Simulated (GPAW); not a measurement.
# Hf2CCl2 MXene monolayer in an electric field

Aim: the dipole that a field along the normal induces in Hf2CCl2 MXene monolayer.

Program: GPAW 26.7.0. Level of theory: GPAW, PAW setups; layer in a repeated cell with vacuum, relaxation of atoms and in-plane cell, in the first sound run; inputs show where later runs differ. Results are calculated unless marked as measured.

Most raw output is cut from this account.

### Step 1. The structure

The cell holds 5 atoms: 2 Cl, 2 Hf and 1 C. Cell: a = 3.289 Å, b = 3.289 Å, c = 20.133 Å, α = 90.0°, β = 90.0°, γ = 120.0°. Vacuum lies along c.

### Step 2. Relaxing the atoms

Forces are removed first; all later runs use this geometry.

run.py reads:

```python
import json
import numpy as np
from ase import Atoms
from ase.filters import FrechetCellFilter
from ase.optimize import BFGS
from gpaw import GPAW, PW

slab = Atoms(
    ['Cl', 'Hf', 'C', 'Hf', 'Cl'],
    positions=[
        [-0.00000, 1.89891, 7.00000],
        [1.64450, 0.94945, 8.76867],
        [0.00000, 0.00000, 10.06642],
        [-0.00000, 1.89891, 11.36417],
        [1.64450, 0.94945, 13.13284]],
    cell=[[3.289, 0.0, 0.0], [-1.6445, 2.84836, 0.0], [0.0, 0.0, 20.1328]],
    pbc=[True, True, True])

slab.calc = GPAW(mode=PW(600), xc='PBE', kpts={'size': (12, 12, 1), 'gamma': True},
                 occupations={'name': 'fermi-dirac', 'width': 0.05}, nbands='160%',
                 convergence={'density': 1e-05}, maxiter=200,
                 symmetry={'tolerance': 1e-3}, txt='slab.txt')
result = {}
# The in-plane cell is free; stress needs a cell that repeats along all three vectors
path = []
opt = BFGS(FrechetCellFilter(slab, mask=[1, 1, 0, 0, 0, 1]), maxstep=0.2)
opt.attach(lambda: path.append((slab.get_potential_energy(), slab.positions.tolist(), slab.get_forces().tolist())))
result['relaxed'] = bool(opt.run(fmax=0.02, steps=45))
result['path'] = path
result['cell'] = slab.cell.tolist()
print('in-plane lattice', slab.cell.cellpar().round(4)[[0, 1, 5]])
energy = slab.get_potential_energy()
fermi = slab.calc.get_fermi_level()
v = slab.calc.get_electrostatic_potential().mean((0, 1)) - fermi
n = slab.calc.get_pseudo_density().mean((0, 1))
L = slab.cell[2, 2]
z = np.arange(len(v)) * L / len(v)
low, high = slab.positions[:, 2].min(), slab.positions[:, 2].max()
below, above = np.interp([low - 4.8, high + 4.8], z, v)
slopes = [np.interp(x, z, np.gradient(v, z)) for x in (low - 4.8, high + 4.8)]
eps = np.array([[slab.calc.get_eigenvalues(k, s) for k in range(len(slab.calc.get_ibz_k_points()))]
                for s in range(slab.calc.get_number_of_spins())]) - fermi
top, bottom = eps[eps < 0].max(), eps[eps > 0].min()
dipole = slab.get_dipole_moment()[2]
print(f'energy {energy:.4f} eV, Fermi level {fermi:.4f} eV, dipole {dipole:.5f} e A')
print(f'potential 4.8 A off the faces, from the Fermi level: lower {below:.4f} eV, upper {above:.4f} eV')
print(f'slope of the potential there: lower {slopes[0]:.5f}, upper {slopes[1]:.5f} eV/A')
print(f'nearest levels on the mesh: {top:.4f} and {bottom:.4f} eV')
print('magnetic moment', round(slab.get_magnetic_moment(), 3))
result.update(energy=energy, fermi=fermi, dipole=dipole, below=below, above=above, slopes=slopes, edges=[top, bottom],
              z=z.tolist(), v=v.tolist(), n=n.tolist(), positions=slab.positions.tolist(),
              forces=slab.get_forces(apply_constraint=False).tolist(), moments=slab.get_magnetic_moments().tolist())
json.dump(result, open('result.json', 'w'))
```

Launch:

```sh
$ OMP_NUM_THREADS=1 OPENBLAS_NUM_THREADS=1 python run.py
```

Elapsed: 6.5 min, on 1 thread of AMD EPYC 9R14 (Zen 4), shared host; peak memory 0.72 GiB.

Numbers from this step:

- dipole along the normal: 5.28e-4 e·Å
- levels nearest the Fermi level on the mesh: -0.1914, 0.04618 eV from the Fermi level

Table of electrostatic potential energy of an electron (without an applied field's), less the Fermi level, planar mean by z:

z (Å), electrostatic potential energy of an electron (without an applied field's), less the Fermi level, planar mean (eV) and a bar from the least value:
```
      0.0        3.9 ##############################
      0.5        3.9 ##############################
      1.0        3.9 ##############################
      1.5        3.9 ##############################
      2.0        3.9 ##############################
      2.5        3.9 ##############################
      3.0        3.9 ##############################
      3.5        3.9 ##############################
      4.0        3.9 ##############################
      4.5        3.9 ##############################
      5.0        3.9 ##############################
      5.5        3.7 ##############################
      6.0        2.9 #############################
      6.5       -1.7 #######################
      7.0      -15.9 #####
      7.5       -8.8 ##############
      8.0       -4.9 ###################
      8.5      -14.1 #######
      9.0      -19.7 
      9.5      -10.0 ############
     10.0      -11.2 ###########
     10.5       -8.7 ##############
     11.0      -17.6 ###
     11.5      -17.3 ###
     12.0       -6.4 #################
     12.5       -6.1 #################
     13.0      -17.3 ###
     13.5       -4.7 ###################
     14.0        2.3 ############################
     14.5        3.6 ##############################
     15.0        3.8 ##############################
     15.5        3.9 ##############################
     16.0        3.9 ##############################
     16.5        3.9 ##############################
     17.0        3.9 ##############################
     17.5        3.9 ##############################
     18.0        3.9 ##############################
     18.5        3.9 ##############################
     19.0        3.9 ##############################
     19.5        3.9 ##############################
     20.0        3.9 ##############################
```

The pseudo valence density, planar mean oscillates, so the rows of the table below give means over windows of 1.51 Å about each position, cut where the curve ends. Its maxima inside the range that stand out by 2 % of the span (Å: e/Å³): 7.4: 0.503, 8.9: 1.06, 11.2: 1.06, 12.8: 0.503. Its minima: 8.1: 0.301, 10.1: 0.520, 12.1: 0.301.

Pseudo valence density, planar mean against z; means over each step:

```
z (Å)  pseudo valence density, planar mean (e/Å³)
 3.78                                      9.1e-5
 5.29                                      0.0151
 6.80                                       0.363
 8.31                                       0.585
 9.82                                       0.594
11.33                                       0.707
12.84                                       0.422
14.35                                      0.0767
15.86                                      4.8e-4
17.37                                      3.7e-6
```

The relaxation lowered the energy of the cell by 0.364 eV (energies extrapolated to zero smearing; the optimiser's log prints free energies). The largest force left on a free atom is 0.0082 eV/Å.

### Step 3. Plane waves, PBE

The work function is the vacuum plateau of the electrostatic potential less the Fermi level; a dipole layer lets the two faces have plateaus of their own.

This step: GPAW, PAW setups; slab in vacuum (GPAW 26.7.0).

The cell differs from the one that the last finished run ended in (c 20.133 → 19.919 Å).

run.py, as its differences from that of step 2:

```diff
@@ -3,4 +3,2 @@
 from ase import Atoms
-from ase.filters import FrechetCellFilter
-from ase.optimize import BFGS
 from gpaw import GPAW, PW
@@ -10,23 +8,16 @@
     positions=[
-        [-0.00000, 1.89891, 7.00000],
-        [1.64450, 0.94945, 8.76867],
-        [0.00000, 0.00000, 10.06642],
-        [-0.00000, 1.89891, 11.36417],
-        [1.64450, 0.94945, 13.13284]],
-    cell=[[3.289, 0.0, 0.0], [-1.6445, 2.84836, 0.0], [0.0, 0.0, 20.1328]],
-    pbc=[True, True, True])
+        [-0.00000, 1.96813, 7.00000],
+        [1.70444, 0.98406, 8.79013],
+        [-0.00000, -0.00000, 9.95976],
+        [-0.00000, 1.96813, 11.12939],
+        [1.70444, 0.98406, 12.91952]],
+    cell=[[3.40889, -0.0, 0.0], [-1.70444, 2.95218, 0.0], [0.0, 0.0, 19.9195]],
+    pbc=[True, True, False])
 
-slab.calc = GPAW(mode=PW(600), xc='PBE', kpts={'size': (12, 12, 1), 'gamma': True},
+slab.calc = GPAW(mode=PW(500), xc='PBE', kpts={'size': (12, 12, 1), 'gamma': True},
                  occupations={'name': 'fermi-dirac', 'width': 0.05}, nbands='160%',
                  convergence={'density': 1e-05}, maxiter=200,
+                 poissonsolver={'dipolelayer': 'xy'},
                  symmetry={'tolerance': 1e-3}, txt='slab.txt')
 result = {}
-# The in-plane cell is free; stress needs a cell that repeats along all three vectors
-path = []
-opt = BFGS(FrechetCellFilter(slab, mask=[1, 1, 0, 0, 0, 1]), maxstep=0.2)
-opt.attach(lambda: path.append((slab.get_potential_energy(), slab.positions.tolist(), slab.get_forces().tolist())))
-result['relaxed'] = bool(opt.run(fmax=0.02, steps=45))
-result['path'] = path
-result['cell'] = slab.cell.tolist()
-print('in-plane lattice', slab.cell.cellpar().round(4)[[0, 1, 5]])
 energy = slab.get_potential_energy()
```

The job ended after 42 s (1 thread; peak memory 0.27 GiB).

This step gave:

```
dipole along the normal                    : 2.07e-4 e·Å
levels nearest the Fermi level on the mesh : -0.1914, 0.04616 eV from the Fermi level
upper work function                        : 3.901 eV
lower work function                        : 3.907 eV
```

Electrostatic potential energy of an electron (without an applied field's), less the Fermi level, planar mean against z:

```
z (Å)  electrostatic potential energy of an electron (without an applied field's), less the Fermi level, planar mean (eV)
  0.0                                                                                                                3.90
  0.5                                                                                                                3.91
  1.0                                                                                                                3.91
  1.5                                                                                                                3.91
  2.0                                                                                                                3.91
  2.5                                                                                                                3.91
  3.0                                                                                                                3.91
  3.5                                                                                                                3.91
  4.0                                                                                                                3.91
  4.5                                                                                                                3.90
  5.0                                                                                                                3.86
  5.5                                                                                                                3.64
  6.0                                                                                                                2.41
  6.5                                                                                                               -4.04
  7.0                                                                                                               -17.2
  7.5                                                                                                               -6.54
  8.0                                                                                                               -6.04
  8.5                                                                                                               -16.7
  9.0                                                                                                               -18.1
  9.5                                                                                                               -8.88
 10.0                                                                                                               -11.3
 10.5                                                                                                               -9.64
 11.0                                                                                                               -19.5
 11.5                                                                                                               -14.8
 12.0                                                                                                               -5.18
 12.5                                                                                                               -8.21
 13.0                                                                                                               -16.5
 13.5                                                                                                               -2.25
 14.0                                                                                                                2.77
 14.5                                                                                                                3.70
 15.0                                                                                                                3.86
 15.5                                                                                                                3.89
 16.0                                                                                                                3.90
 16.5                                                                                                                3.90
 17.0                                                                                                                3.90
 17.5                                                                                                                3.90
 18.0                                                                                                                3.90
 18.5                                                                                                                3.90
 19.0                                                                                                                3.90
 19.5                                                                                                                3.90
```

The pseudo valence density, planar mean oscillates, so the rows of the table below give means over windows of 1.52 Å about each position, cut where the curve ends. Its maxima inside the range that stand out by 2 % of the span (Å: e/Å³): 7.2: 0.495, 8.7: 1.04, 11.2: 1.04, 12.7: 0.495. Its minima: 8.0: 0.303, 10.1: 0.520, 12.0: 0.303.

Table of pseudo valence density, planar mean by z; means over each step:

z (Å), pseudo valence density, planar mean (e/Å³) and a bar:
```
     2.28       0.00 
     3.80       0.00 
     5.32       0.03 #
     6.84       0.39 ##################
     8.36       0.63 ############################
     9.88       0.56 #########################
    11.40       0.67 ##############################
    12.92       0.41 ###################
    14.44       0.04 ##
    15.96       0.00 
    17.48       0.00
```

The potential is flat to 2.9e-5 eV/Å where it is read, so the vacuum is wide enough.

### Step 4. In a field

A uniform field along the normal polarises the slab; the atoms stay fixed, so this is the electronic response alone.

run.py, as its differences from that of step 3:

```diff
@@ -4,2 +4,3 @@
 from gpaw import GPAW, PW
+from gpaw.external import ConstantElectricField
 
@@ -20,2 +21,3 @@
                  poissonsolver={'dipolelayer': 'xy'},
+                 external=ConstantElectricField(-0.2, [0, 0, 1]),
                  symmetry={'tolerance': 1e-3}, txt='slab.txt')
```

It took 2.6 min on 1 thread; peak memory 0.56 GiB.

This step gave:

```yaml
dipole_along_the_normal: -0.07929 e·Å
levels_nearest_the_fermi_level_on_the_mesh: -0.1914, 0.04619 eV from the Fermi level
potential_below_the_slab_the_applied_field_s_own_ramp_left_out: 3.193 eV from the Fermi level
potential_above_the_slab_the_applied_field_s_own_ramp_left_out: 4.619 eV from the Fermi level
```

The electrostatic potential energy of an electron (without an applied field's), less the Fermi level, planar mean oscillates, so the rows of the table below give means over windows of 1.8 Å about each position, cut where the curve ends. Its maxima inside the range that stand out by 2 % of the span (Å: eV): 7.8: -4.80, 9.6: -8.68, 10.3: -8.53, 12.1: -4.00, 18.0: 4.62. Its minima: 7.0: -17.9, 8.8: -20.6, 10.0: -11.5, 11.1: -20.1, 12.9: -16.8.

Table of electrostatic potential energy of an electron (without an applied field's), less the Fermi level, planar mean by z; means over each step:

```
z (Å)  electrostatic potential energy of an electron (without an applied field's), less the Fermi level, planar mean (eV)
 0.90                                                                                                                3.27
 2.70                                                                                                                3.19
 4.50                                                                                                                3.16
 6.30                                                                                                               -4.50
 8.10                                                                                                               -11.8
 9.90                                                                                                               -11.1
11.70                                                                                                               -11.4
13.50                                                                                                               -4.33
15.30                                                                                                                4.57
17.10                                                                                                                4.62
18.90                                                                                                                4.58
```

Force by atom:

```
atom  x (eV/Å)  y (eV/Å)  z (eV/Å)    size
 Cl1    0.0000    0.0000    0.0306  0.0306
 Hf2    0.0001    0.0000   -0.0369  0.0369
  C3   -0.0001    0.0001    0.0154  0.0154
 Hf4    0.0000   -0.0001   -0.0523  0.0523
 Cl5    0.0000    0.0000    0.0430  0.0430
```

The dipole is now -0.0793 e Å, against 2.1e-4 in the run without a field.

### Step 5. In a field

run.py, as its differences from that of step 4:

```diff
@@ -21,3 +21,3 @@
                  poissonsolver={'dipolelayer': 'xy'},
-                 external=ConstantElectricField(-0.2, [0, 0, 1]),
+                 external=ConstantElectricField(-0.1, [0, 0, 1]),
                  symmetry={'tolerance': 1e-3}, txt='slab.txt')
```

Run time: 2.4 min. Hardware: 1 thread; peak memory 0.56 GiB.

This step gave:

| Quantity | Value |
| --- | --- |
| dipole along the normal | -0.03964 e·Å |
| levels nearest the Fermi level on the mesh | -0.1914, 0.04618 eV from the Fermi level |
| potential below the slab, the applied field's own ramp left out | 3.548 eV from the Fermi level |
| potential above the slab, the applied field's own ramp left out | 4.261 eV from the Fermi level |

The electrostatic potential energy of an electron (without an applied field's), less the Fermi level, planar mean oscillates, so the rows of the table below give means over windows of 1.8 Å about each position, cut where the curve ends. Its maxima inside the range that stand out by 2 % of the span (Å: eV): 7.8: -4.60, 9.6: -8.64, 10.3: -8.57, 12.1: -4.20. Its minima: 7.0: -17.6, 8.8: -20.5, 10.0: -11.5, 11.1: -20.2, 12.9: -17.1.

The electrostatic potential energy of an electron (without an applied field's), less the Fermi level, planar mean by z; means over each step:

z (Å), electrostatic potential energy of an electron (without an applied field's), less the Fermi level, planar mean (eV) and a bar from the least value:
```
     0.90        3.6 #############################
     2.70        3.5 #############################
     4.50        3.5 #############################
     6.30       -4.2 ##############
     8.10      -11.6 
     9.90      -11.1 #
    11.70      -11.6 
    13.50       -4.6 #############
    15.30        4.2 ##############################
    17.10        4.3 ##############################
    18.90        4.2 ##############################
```

The dipole is now -0.0396 e Å, against 2.1e-4 in the run without a field.

### Step 6. In a field

run.py, as its differences from that of step 5:

```diff
@@ -21,3 +21,3 @@
                  poissonsolver={'dipolelayer': 'xy'},
-                 external=ConstantElectricField(-0.1, [0, 0, 1]),
+                 external=ConstantElectricField(-0.05, [0, 0, 1]),
                  symmetry={'tolerance': 1e-3}, txt='slab.txt')
```

It took 2.4 min on 1 thread; peak memory 0.56 GiB.

### Step 7. Field on

run.py, as its differences from that of step 6:

```diff
@@ -21,3 +21,3 @@
                  poissonsolver={'dipolelayer': 'xy'},
-                 external=ConstantElectricField(-0.05, [0, 0, 1]),
+                 external=ConstantElectricField(0.05, [0, 0, 1]),
                  symmetry={'tolerance': 1e-3}, txt='slab.txt')
```

Run time: 2.4 min. Hardware: 1 thread; peak memory 0.56 GiB.

(Part 1 of 2 ends here.)

[Logs are printed without paths, hosts, clocks, repeated set-up lines and the standing remarks that a program may print on its own settings, such as how far it seeks lower states.]

[Hosts, paths, dates, database ids (printed as entryN), source tags and the programs' standing remarks are cut or masked in the printed files.]
